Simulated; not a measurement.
# VSe2 (1T sheet): Hubbard U and Hund's J by constrained RPA

Aim: U, U′ and J for the V t2g shell of VSe2 (1T sheet).

Method: non-magnetic PBE, then constrained RPA, plane waves, PAW.

**1. Set-up**

The cell holds 3 atoms: 1 V and 2 Se. Cell: a = 3.330 Å, b = 3.330 Å, c = 29.711 Å, α = 90.0°, β = 90.0°, γ = 120.0°. Vacuum lies along c.

The structure was relaxed with PBE. The structure was generated from a model, not taken from a measurement. The runs that relaxed it are not among those shown. The program's search for lower electronic states was switched off, so nothing shows that the state found is the lowest. The default PAW set here is soft_2. Its files were made with PBE. The Coulomb interaction is cut off across the vacuum.

**2. PBE bands and orbital weights**

This step: DFT, PBE, plane waves, PAW.

input.yaml

```yaml
crystal:
  lattice:
    - [0.0, -2.3549637, 2.3549637]
    - [2.3549637, 0.0, -2.3549637]
    - [17.15388013, 17.15388013, 17.15388013]
  atoms:
    - { symbol: V, position: [0.0, 0.0, 0.318997104] }
    - { symbol: Se, position: [0.3333333333, 0.6666666667, 0.3721625762] }
    - { symbol: Se, position: [0.6666666667, 0.3333333333, 0.2658316319] }
  periodic: [true, true, false]
kpoints:
  mp_grid: { grid: [12, 12, 1] }
  band_path:
    path:
      - [0.0, 0.0, 0.0]
      - [0.5, 0.0, 0.0]
      - [0.33333333, 0.33333333, 0.0]
      - [0.0, 0.0, 0.0]
    npoints: 10
hamiltonian:
  xc: pbe
scf:
  occupations: { method: gaussian, width: 0.08 }
  n_extra_bands: 19
  max_iter: 150
  lower_state_search: "off"
output:
  eigenvalues: true
  forces: true
  stress: true
  fatbands: true
  write_density: true
  write_potential: true
  elf: true
  volumetric_format: npy
```

Command:

```bash
> dft run input.yaml --threads 8 --pin off --max-ram 14745MiB --backend cpu --events-out ev --progress --plain --runs-dir out
```

Numbers of over 12 decimals in the logs are rounded to 6 here.

The log of the run:

```text
scf.n_extra_bands = 19 over 23 filled bands (N_el = 45.0): the run solves 42 bands
Engine: dft, aarch64-unknown-linux-gnu
Pseudopotentials: kind: paw
Pseudopotential: V, paw, valence charge 13, recommended cutoff 420 eV (normal), V.paw
Pseudopotential: Se, paw, valence charge 16, recommended cutoff 420 eV (normal), Se.paw
Functional definition: PBE
  parameter kappa = 0.804
  parameter beta = 0.066725
  exchange = pbe_x(kappa = kappa, mu = beta*pi^2/3)
  correlation = pbe_c(beta = beta)
Crystal: 3 atoms, lattice volume = 285.399 Å³
Basis set: ecut = 420 eV, 5655 PW (Γ), exchange–correlation on 48×48×400 points (8 copies of the dense FFT grid, shifted against one another)
Bands: 42, of which v1, the nominal top of the filled ones, is band 23 counted from 1 (22 counted from 0)
Symmetry: 12 space group operations
Space group: P-3m1 (ITA 164), of the structure as read, at distance tolerance 6.6e-5 Å
k-points: 19 of 144
Non-local potential: V, projectors of the file, l = 0: 3, l = 1: 2, l = 2: 3, l = 3: 1
Non-local potential: Se, projectors of the file, l = 0: 2, l = 1: 2, l = 2: 3, l = 3: 1
PAW form: soft (Blöchl's): semilocal exchange-correlation on the pseudo side does not see the compensation charge
PAW one-centre angular grid: V, 590 points (default); XC on 64 Gauss nodes
PAW one-centre angular grid: Se, 590 points (default); XC on 64 Gauss nodes
Initial density: superposition of atomic densities (neutral atoms: chi_scale 0, normalization atom), corrected by the library's trained network
Initial wavefunctions: pseudopotential atomic-orbital guess
Functional: x = pbe(κ = 0.804, μ = 0.219515), c = pbe(β = 0.066725)
SCF iter   1: F=—  HF=-13852.648971 eV  |F-HF|=—  |Δ(HF+E_count)|=         —  Δρ=1.60e-3  dr2=5.94e-3  ethr=1.77e-3  ⟨swp⟩=10.7  Hψ=5163  notcnv=0  defer=129
preconditioner: auto → LDOS  [metal: Δε(μ)=0.050 eV  Ē_g=12.565 eV  σ=0.080 eV  W_gap=0.34  n_scr=18 (ndim 8)  ℏωp=9.1 eV  f_vac=0.767  D(μ)=2.97/eV (n_scr^D=12)  β→1.0]
SCF iter   2: F=—  HF=-13852.645082 eV  |F-HF|=—  |Δ(HF+E_count)|=   3.89e-3  Δρ=9.81e-4  dr2=2.51e-3  ethr=1.32e-5  ⟨swp⟩=3.8  Hψ=1663  notcnv=0  defer=272
SCF iter   3: F=—  HF=-13852.644560 eV  |F-HF|=—  |Δ(HF+E_count)|=   5.21e-4  Δρ=4.85e-4  dr2=9.11e-4  ethr=5.57e-6  ⟨swp⟩=3.6  Hψ=1077  notcnv=0  defer=272
SCF iter   4: F=—  HF=-13852.644534 eV  |F-HF|=—  |Δ(HF+E_count)|=   2.57e-5  Δρ=1.86e-4  dr2=7.46e-5  ethr=2.02e-6  ⟨swp⟩=1.6  Hψ=564  notcnv=0  defer=272
SCF iter   5: F=—  HF=-13852.644447 eV  |F-HF|=—  |Δ(HF+E_count)|=   8.72e-5  Δρ=4.20e-5  dr2=4.94e-6  ethr=1.66e-7  ⟨swp⟩=2.5  Hψ=847  notcnv=0  defer=272
SCF iter   6: F=—  HF=-13852.644448 eV  |F-HF|=—  |Δ(HF+E_count)|=   2.20e-7  Δρ=9.53e-6  dr2=3.30e-7  ethr=1.10e-8  ⟨swp⟩=2.9  Hψ=848  notcnv=0  defer=272
SCF iter   7: F=-13852.644448 eV  HF=-13852.644448 eV  |F-HF|=4.45e-8  |Δ(HF+E_count)|=   1.63e-7  Δρ=1.49e-6  dr2=7.84e-9  ethr=2.22e-10  ⟨swp⟩=27.7  Hψ=8770  notcnv=0
SCF 1 converged in 7 iterations: F = -13852.644448 eV  dr2 = 7.84e-9
  greatest PAW one-centre occupation: 1.000 electrons in one spin orbital (limit 2), on the Se atom at site 2 (counted from 0), in its partial waves of l = 2
NSCF: frozen V_eff on 31 k-points
WARN: The output density's exchange-correlation potential varies sharply where the density is thin. Do not read a vacuum level from v_tot or v_xc, or from such a field of the output density. On a cell that repeats whose density bears no net charge and no dipole along the vacuum's axis use v_es (v_loc + v_h of the components); under efield.dipole_correction with no amplitude use v_es + v_field, which holds any externa [...]
SCF converged after 7 iterations
Free energy (F): -13852.644448 eV
Harris-Foulkes:  -13852.644448 eV  (|F-HF|=4.45e-8)
Internal energy: -13852.634781 eV  (E = F + TS)
E sigma→0 (E₀):  -13852.639614 eV
Entropy (-TS):   -0.009667 eV (-3.222 meV/atom)
Fermi energy:    -5.048795 eV
--- Per-component energies (eV) ---
  E_band       = -1626.645460
  E_kinetic    = 572.446082
  E_local      = -116314.632169  (includes V_loc(G=0)·N_el)
  E_nonlocal   = -1237.060637
  E_hartree    = 57736.923378
  E_xc         = -338.901771
  E_vxc        = -361.745740  (∫ρ·V_xc dr)
  E_paw        = -4935.091815  (= ΣΔE_a)
  E_vpaw       = 240.501416  (= ΣTr[D̂ρ^β])
  E_aug_tail   = -0.000874  (compensation charges beyond the density's cutoff)
  E_ewald      = 50663.683025
  E_smearing   = -0.009667  (= −TS)
  E_closure    = -0.000000  (closes the sum)
  Σ components = -13852.644448   (vs F -13852.644448, Δ=0.00e0)
--- Forces (eV/Å), atoms counted from 1 ---
  atom   1  V      0.00000000     0.00000000     0.00000000
  atom   2  Se    -0.00794249    -0.00794249    -0.00794249
  atom   3  Se     0.00794249     0.00794249     0.00794249
  max |Σ_I F_I| component: 1.73e-18 eV/Å
--- 2D stress c σ (N/m, compression-positive) ---
       -0.028198       0.014099       0.014099
        0.014099      -0.028198       0.014099
        0.014099       0.014099      -0.028198
  P = ½ c Tr σ = -0.0423 N/m
--- Band table (eV; the first three rows and the last of 19) ---
  k-point 0: bands = [... 19 lower, -7.0671, -5.0756, -5.0756, -4.9649, -4.0888, -4.0888, -1.6623 (-1.6623°), -1.6623 (-1.6623°), ... 15 higher]
  k-point 1: bands = [... 19 lower, -6.6721, -5.5209, -5.2973, -5.0200, -4.1404, -3.9461, -2.1307, -1.7593 (-1.7593°), ... 15 higher]
  k-point 2: bands = [... 19 lower, -6.7794, -6.3751, -5.6717, -5.1253, -4.1014, -3.8027, -2.8000, -1.9316, ... 15 higher]
  k-point 18: bands = [... 19 lower, -8.3107, -7.6976, -7.6976, -4.1832, -4.1506, -4.1506, -2.5497, -2.5497, ... 15 higher]
  ° read free of the cell's end (the report's vacuum.weakly_bound_levels)
```

The job ended after 4 s (8 threads of Arm Neoverse V2, shared host; peak memory 0.95 GiB; 28 s of CPU time).

The electronic bands at the labelled points (eV, zero at the Fermi level):

| point | band 19 | band 20 | band 21 | band 22 | band 23 | band 24 | band 25 | band 26 |
| --- | --- | --- | --- | --- | --- | --- | --- | --- |
| Γ | -2.17 | -2.02 | -0.03 | -0.03 | 0.08 | 0.96 | 0.96 | 3.39 |
| halfway | -3.05 | -2.13 | -1.49 | -0.87 | -0.30 | 1.03 | 1.20 | 2.17 |
| M | -3.15 | -2.44 | -2.25 | -0.88 | -0.68 | 0.87 | 1.34 | 3.08 |
| halfway | -3.14 | -2.89 | -2.53 | -2.33 | 0.25 | 0.96 | 1.21 | 2.30 |
| K | -4.47 | -3.26 | -2.65 | -2.65 | 0.87 | 0.90 | 0.90 | 2.50 |
| halfway | -3.38 | -2.19 | -2.13 | -1.33 | 0.13 | 0.81 | 1.23 | 2.16 |
| Γ | -2.17 | -2.02 | -0.03 | -0.03 | 0.08 | 0.96 | 0.96 | 3.39 |

Of the projections kept (V 3d, Se 4p), the largest for each band there; the rest of the weight can lie on other orbitals:

| point | band 19 | band 20 | band 21 | band 22 | band 23 | band 24 | band 25 | band 26 |
| --- | --- | --- | --- | --- | --- | --- | --- | --- |
| Γ | V 3d 0.64 | Se 4p 0.99 | V 3d 0.98 | V 3d 0.98 | V 3d 0.80 | Se 4p 0.99 | Se 4p 0.99 | Se 4p 0.63 |
| M | Se 4p 0.55 | V 3d 0.51 | Se 4p 0.95 | Se 4p 0.97 | V 3d 0.83 | V 3d 1.00 | V 3d 0.89 | Se 4p 0.51 |
| K | Se 4p 0.77 | Se 4p 0.97 | Se 4p 0.66 | Se 4p 0.66 | V 3d 0.90 | V 3d 0.80 | V 3d 0.80 | V 3d 0.59 |
| Γ | V 3d 0.64 | Se 4p 0.99 | V 3d 0.98 | V 3d 0.98 | V 3d 0.80 | Se 4p 0.99 | Se 4p 0.99 | Se 4p 0.63 |

ELF in the ca plane at fractional y = 0.000, with atoms of V within 0.2 Å of it. It is the smooth field of the valence electrons, not physical close to the nuclei.

Ten even steps from '0' (0.00) to '9' (0.74), each cell a mean:
```
00000000000000000012223899612210000000000000
00000000000000000134552466335542100000000000
00000000000000013578885211378886420000000000
00000000000000125899998523689999741000000000
00000000000000136899998534799999842000000000
00000000000000024789997312589998631000000000
00000000000000001356763233257764210000000000
00000000000000000013332798523321000000000000
00000000000000000001213999711110000000000000
```
Columns run along c (16.0 Å, from fractional 0.02 to 0.56 of the cell), rows up along a (3.3 Å). Atoms in or near the plane, at fractional coordinates: V at (0.32, 0.00).

Valence density in the ca plane at fractional y = 0.000, with atoms of V within 0.2 Å of it. It is the smooth field of the valence electrons, not physical close to the nuclei.

Ten steps, logarithmic in the rise over the least value, from '0' (0 e/Å³) to '9' (14 e/Å³), each cell a mean:
```
00000000000000000001124798621100000000000000
00000000000000000011222566422110000000000000
00000000000000000012222222222221000000000000
00000000000000000122332211223321000000000000
00000000000000000123332211223321000000000000
00000000000000000112322222223221000000000000
00000000000000000011222344322211000000000000
00000000000000000001123687521110000000000000
00000000000000000001114899621100000000000000
```
Columns run along c (16.0 Å, from fractional 0.02 to 0.56 of the cell), rows up along a (3.3 Å). Atoms in or near the plane, at fractional coordinates: V at (0.32, 0.00).

**3. Constrained RPA: V t2g + anion p, bands v7 to c2, 6×6×1 mesh, medium accuracy**

Constrained RPA screens the interaction with every transition except those inside the target bands, which a later many-body model would treat itself.

This step: constrained RPA on PBE, plane waves, PAW.

input.yaml, the sections that differ from step 2:

```yaml
kpoints:
  mp_grid: { grid: [12, 12, 1] }
output:
  crpa:
    kmesh: [6, 6, 1]
    target_bands: [v7, c2]
    projections:
      - { species: V, l: d, shell: 3, orbitals: [dxz, dyz, dxy] }
      - { species: Se, l: p, shell: 4 }
  local_orbitals:
    kmesh: [12, 12, 1]
    orbitals:
      - { species: V, l: d, shell: 3, orbitals: [dxz, dyz, dxy] }
      - { species: Se, l: p, shell: 4 }
    window: { bands: [v7, c2] }
    seedname: lo
# crystal, hamiltonian, scf: as in step 2
```

The log of the run:

```text
[...]
Crystal: 3 atoms, lattice volume = 285.399 Å³
Basis set: ecut = 420 eV, 5655 PW (Γ)
Bands: 42, of which v1, the nominal top of the filled ones, is band 23 counted from 1 (22 counted from 0)
Symmetry: 12 space group operations
[...]
k-points: 19 of 144
[...]
SCF iter   1: F=—  HF=-13852.648882 eV  |F-HF|=—  |Δ(HF+E_count)|=         —  Δρ=1.60e-3  dr2=5.94e-3  ethr=1.77e-3  ⟨swp⟩=10.7  Hψ=5163  notcnv=0  defer=129
[...]
SCF iter   7: F=-13852.644466 eV  HF=-13852.644466 eV  |F-HF|=1.02e-8  |Δ(HF+E_count)|=   1.13e-7  Δρ=1.16e-6  dr2=6.30e-9  ethr=2.22e-10  ⟨swp⟩=17.7  Hψ=5836  notcnv=0
SCF 1 converged in 7 iterations: F = -13852.644466 eV  dr2 = 6.30e-9
[...]
NSCF: frozen V_eff on 22 k-points
[...]
cRPA screening: q 1/36
cRPA screening: q 2/36
cRPA screening: q 6/36 (q-point 3)
cRPA screening: q 10/36 (q-point 4)
cRPA screening: q 12/36 (q-point 8)
cRPA screening: q 14/36 (q-point 9)
cRPA screening: q 18/36 (q-point 10)
cRPA screening: q 22/36 (q-point 11)
cRPA screening: q 26/36 (q-point 12)
cRPA screening: q 28/36 (q-point 15)
cRPA screening: q 30/36 (q-point 16)
cRPA screening: q 34/36 (q-point 17)
cRPA screening: q 36/36 (q-point 22)
SCF converged after 7 iterations
Free energy (F): -13852.644466 eV
[...]
Internal energy: -13852.634800 eV  (E = F + TS)
E sigma→0 (E₀):  -13852.639633 eV
Entropy (-TS):   -0.009667 eV (-3.222 meV/atom)
Fermi energy:    -5.048761 eV
[...]
--- Band table (eV; the first three rows and the last of 19) ---
  k-point 0: bands = [... 19 lower, -7.0670, -5.0756, -5.0756, -4.9648, -4.0888, -4.0888, -1.6623, -1.6623, ... 15 higher]
  k-point 1: bands = [... 19 lower, -6.6721, -5.5209, -5.2973, -5.0199, -4.1404, -3.9461, -2.1307, -1.7593, ... 15 higher]
  k-point 2: bands = [... 19 lower, -6.7794, -6.3751, -5.6716, -5.1252, -4.1013, -3.8027, -2.7999, -1.9315, ... 15 higher]
  k-point 18: bands = [... 19 lower, -8.3106, -7.6975, -7.6975, -4.1832, -4.1506, -4.1506, -2.5497, -2.5497, ... 15 higher]
  the weakly bound empty levels are not read free of the cell's end (no_gap_told)
--- cRPA (band scheme, projected local orbitals): target bands 17..25 (1-based), 9 Wannier function(s), 6×6×1 mesh, 50 bands' worth read of 55 solved, ecut_chi 136.0 eV, v(q+G=0) probe_charge, pair densities all_electron ---
  χ-basis size per q: N_G = 1011..1053
  window electrons = 13.0000, filled by tetrahedron_uncorrected; constrained ε̄⁻¹(q = 0, 0) head = 0.636348; min gauge Gram eig = 0.3426
  Kanamori averages over each shell's own Wannier functions (sites counted from 0, functions from 1):
  Each shell's averages of U are screened by what lies outside the whole window alone: parameters of one model of all the shells.
    Site 0, 3D, 3 of 5 d orbitals (Wannier functions 1, 2, 3; wannier90's mr 2, 3, 5):
      screened: U = 4.6097 eV, U' = 3.6163 eV, J = 0.4900 eV
      screened, to within: U = 1.3e-2 eV, U' = 1.3e-2 eV, J = 9.5e-4 eV
      bare: V = 17.3766 eV, V' = 16.1026 eV, J = 0.6280 eV
    Site 1, 4P, 3 of 3 p orbitals (Wannier functions 4, 5, 6; wannier90's mr 1, 2, 3):
      screened: U = 4.0660 eV, U' = 3.2015 eV, J = 0.3170 eV
      screened, to within: U = 8.7e-3 eV, U' = 8.7e-3 eV, J = 8.9e-4 eV
      bare: V = 10.7196 eV, V' = 9.1578 eV, J = 0.5085 eV
    Site 2, 4P, 3 of 3 p orbitals (Wannier functions 7, 8, 9; wannier90's mr 1, 2, 3):
      screened: U = 4.0660 eV, U' = 3.2015 eV, J = 0.3170 eV
      screened, to within: U = 8.7e-3 eV, U' = 8.7e-3 eV, J = 8.9e-4 eV
      bare: V = 10.7196 eV, V' = 9.1578 eV, J = 0.5085 eV
  Hermiticity witness max|P − P†| over intra, direct and exchange elements: 1.42e-14 eV (screened), 5.38e-17 eV (bare)
  Reality witness max|Im| over intra, direct and exchange elements: 1.85e-12 eV (screened), 5.88e-12 eV (bare)
```

Run time: 2.9 min. Hardware: 8 threads; peak memory 2.8 GiB.

Numbers from this step:

```yaml
u: 4.610 eV
u_prime_inter_orbital: 3.616 eV
j: 0.4900 eV
bare_v: 17.38 eV
bare_j: 0.6280 eV
stated_bound_on_u: 0.01288 eV
u_over_bare_v: 0.2653
electrons_in_the_window: 13.00
head_of_the_constrained_inverse_dielectric_matrix: 0.6363
least_eigenvalue_of_the_projection_s_overlap: 0.3426
target_functions: 9
bands_in_the_sums: 50
r_m_s_miss_of_the_model_bands: 0.001530 eV
width_of_the_target_bands: 7.103 eV
weight_of_the_projected_orbitals_in_the_window: 0.9587
```

On the V t2g shell, screening brings the on-site interaction from 17.4 eV down to U = 4.61 eV.

Kanamori averages over each shell's functions. Crpa shells, by row:

| site | element | shell | orbitals | U (eV) | U' (eV) | J (eV) | bare V (eV) | bare V' (eV) | bare J (eV) | bound on U (eV) |
| --- | --- | --- | --- | --- | --- | --- | --- | --- | --- | --- |
| 1 | V | 3D | 3 | 4.61 | 3.616 | 0.49 | 17.38 | 16.1 | 0.628 | 0.01288 |
| 2 | Se | 4P | 3 | 4.066 | 3.202 | 0.317 | 10.72 | 9.158 | 0.5085 | 0.008616 |
| 3 | Se | 4P | 3 | 4.066 | 3.202 | 0.317 | 10.72 | 9.158 | 0.5085 | 0.008616 |

Density-density elements U_iijj, eV. U matrix, by row:

| orbital | V1 dxz | V1 dyz | V1 dxy | Se2 pz | Se2 px | Se2 py | Se3 pz | Se3 px | Se3 py |
| --- | --- | --- | --- | --- | --- | --- | --- | --- | --- |
| V1 dxz | 4.61 | 3.616 | 3.616 | 1.946 | 2.431 | 1.908 | 1.817 | 1.817 | 2.193 |
| V1 dyz | 3.616 | 4.61 | 3.616 | 1.817 | 2.193 | 1.817 | 1.946 | 1.908 | 2.431 |
| V1 dxy | 3.616 | 3.616 | 4.61 | 1.908 | 2.431 | 1.946 | 1.908 | 1.946 | 2.431 |
| Se2 pz | 1.946 | 1.817 | 1.908 | 4.066 | 3.202 | 3.202 | 1.534 | 1.622 | 1.622 |
| Se2 px | 2.431 | 2.193 | 2.431 | 3.202 | 4.066 | 3.202 | 1.622 | 1.718 | 1.798 |
| Se2 py | 1.908 | 1.817 | 1.946 | 3.202 | 3.202 | 4.066 | 1.622 | 1.798 | 1.718 |
| Se3 pz | 1.817 | 1.946 | 1.908 | 1.534 | 1.622 | 1.622 | 4.066 | 3.202 | 3.202 |
| Se3 px | 1.817 | 1.908 | 1.946 | 1.622 | 1.718 | 1.798 | 3.202 | 4.066 | 3.202 |
| Se3 py | 2.193 | 2.431 | 2.431 | 1.622 | 1.798 | 1.718 | 3.202 | 3.202 | 4.066 |

Exchange elements U_ijji, eV. J matrix, by row:

| orbital | V1 dxz | V1 dyz | V1 dxy | Se2 pz | Se2 px | Se2 py | Se3 pz | Se3 px | Se3 py |
| --- | --- | --- | --- | --- | --- | --- | --- | --- | --- |
| V1 dxz | - | 0.49 | 0.49 | 0.026 | 0.13 | 0.006 | 0.004 | 0.004 | 0.088 |
| V1 dyz | 0.49 | - | 0.49 | 0.004 | 0.088 | 0.004 | 0.026 | 0.006 | 0.13 |
| V1 dxy | 0.49 | 0.49 | - | 0.006 | 0.13 | 0.026 | 0.006 | 0.026 | 0.13 |
| Se2 pz | 0.026 | 0.004 | 0.006 | - | 0.317 | 0.317 | 0.001 | 0.002 | 0.002 |
| Se2 px | 0.13 | 0.088 | 0.13 | 0.317 | - | 0.317 | 0.002 | 0.005 | 0.022 |
| Se2 py | 0.006 | 0.004 | 0.026 | 0.317 | 0.317 | - | 0.002 | 0.022 | 0.005 |
| Se3 pz | 0.004 | 0.026 | 0.006 | 0.001 | 0.002 | 0.002 | - | 0.317 | 0.317 |
| Se3 px | 0.004 | 0.006 | 0.026 | 0.002 | 0.005 | 0.022 | 0.317 | - | 0.317 |
| Se3 py | 0.088 | 0.13 | 0.13 | 0.002 | 0.022 | 0.005 | 0.317 | 0.317 | - |

Projected local orbitals of the target window. Electronic bands along the path, in eV, zero at the Fermi level; # counts the bands kept:

| point | #3 | #4 | #5 | #6 | #7 | #8 | #9 |
| --- | --- | --- | --- | --- | --- | --- | --- |
| Γ | -2.17 | -2.02 | -0.03 | -0.03 | 0.08 | 0.96 | 0.96 |
| halfway | -3.05 | -2.13 | -1.49 | -0.87 | -0.30 | 1.03 | 1.20 |
| M | -3.15 | -2.44 | -2.25 | -0.88 | -0.68 | 0.87 | 1.34 |
| halfway | -3.14 | -2.89 | -2.53 | -2.33 | 0.25 | 0.96 | 1.21 |
| K | -4.47 | -3.26 | -2.65 | -2.65 | 0.87 | 0.90 | 0.90 |
| halfway | -3.38 | -2.19 | -2.13 | -1.33 | 0.13 | 0.81 | 1.23 |
| Γ | -2.17 | -2.02 | -0.03 | -0.03 | 0.08 | 0.96 | 0.96 |

The same for Kohn-Sham, solved directly:

| point | #3 | #4 | #5 | #6 | #7 | #8 | #9 |
| --- | --- | --- | --- | --- | --- | --- | --- |
| Γ | -2.17 | -2.02 | -0.03 | -0.03 | 0.08 | 0.96 | 0.96 |
| M | -3.15 | -2.44 | -2.25 | -0.88 | -0.68 | 0.87 | 1.34 |
| K | -4.47 | -3.26 | -2.65 | -2.65 | 0.87 | 0.90 | 0.90 |
| Γ | -2.17 | -2.02 | -0.03 | -0.03 | 0.08 | 0.96 | 0.96 |

The first set of electronic bands as a text plot (rows in eV):

```
    1.2 |   **************************     ******************
    0.9 |***********  *******************************************
    0.6 |                            ***     *****
    0.3 |                          **             **
    0.0 |*******                ***                 *************
   -0.3 | ****  ****           *                             ***
   -0.6 |   ****    ***********                            **
   -0.9 |       **************                           ****
   -1.2 |     **              *                       ***
   -1.5 |   ********           *                    **   ****
   -1.8 | **        **          **                **  ***    ***
   -2.1 |*****************        *            ***  *************
   -2.4 | **    **    ****************       **   **         ***
   -2.7 |   **                 **************     **  ***
   -3.0 |         **              ***        *****         **
   -3.2 |     **        ********** **********  ***  **   **
   -3.5 |       **  ****             *       **   **  ***
   -3.8 |         **                  **
   -4.1 |           **                  *  **     ****
   -4.4 |         ********          ****************  ***
   -4.7 |     ****    **  **********    *  *******       **
   -5.0 | ****                       ***                   *****
   -5.3 |*              **         **                           *
   -5.6 |                 *********
         Γ                   M           K                      Γ
```

Onsite levels, by row:

| orbital | level less Fermi level (eV) |
| --- | --- |
| V1 dxz | -0.1015 |
| V1 dyz | -0.1015 |
| V1 dxy | -0.1015 |
| Se2 pz | -2.604 |
| Se2 px | -2.604 |
| Se2 py | -2.604 |
| Se3 pz | -2.604 |
| Se3 px | -2.604 |
| Se3 py | -2.604 |

Largest distinct elements between sites. Hoppings, by row:

| from | to | cell | distance (Å) | t (eV) |
| --- | --- | --- | --- | --- |
| Se2 py | V1 dyz | 0 1 0 | 2.488 | -0.77 |
| Se3 py | Se2 py | -1 -1 0 | 4.977 | 0.6037 |
| Se2 py | Se2 px | -1 -1 0 | 3.33 | -0.3965 |
| V1 dyz | V1 dyz | -1 0 0 | 3.33 | -0.3871 |
| Se3 px | Se3 px | 0 1 0 | 3.33 | 0.3617 |
| Se2 px | Se3 px | -1 0 0 | 3.698 | 0.324 |
| Se3 px | Se3 py | 1 1 0 | 3.33 | -0.3 |
| Se3 py | Se3 py | 0 1 0 | 3.33 | -0.1101 |
| V1 dxy | V1 dxy | -1 0 0 | 3.33 | 0.1048 |
| V1 dxy | V1 dyz | 0 -1 0 | 3.33 | -0.1022 |
| V1 dyz | Se3 px | -2 -1 0 | 4.157 | 0.0935 |
| V1 dxy | Se2 px | 1 1 0 | 5.327 | 0.0745 |

(Part 1 of 2 ends here.)

[Paths, hosts, dates, memory and timing lines, banners, echoed tables and standing remarks are left out of the program output.]

[Logs are printed without paths, hosts, clocks, repeated set-up lines and the standing remarks that a program may print on its own settings, such as how far it seeks lower states.]

[Runs of the session that timed out or met a known fault of the program may be left out.]

[Hosts, paths, dates, database ids (printed as entryN), source tags and the programs' standing remarks are cut or masked in the printed files.]
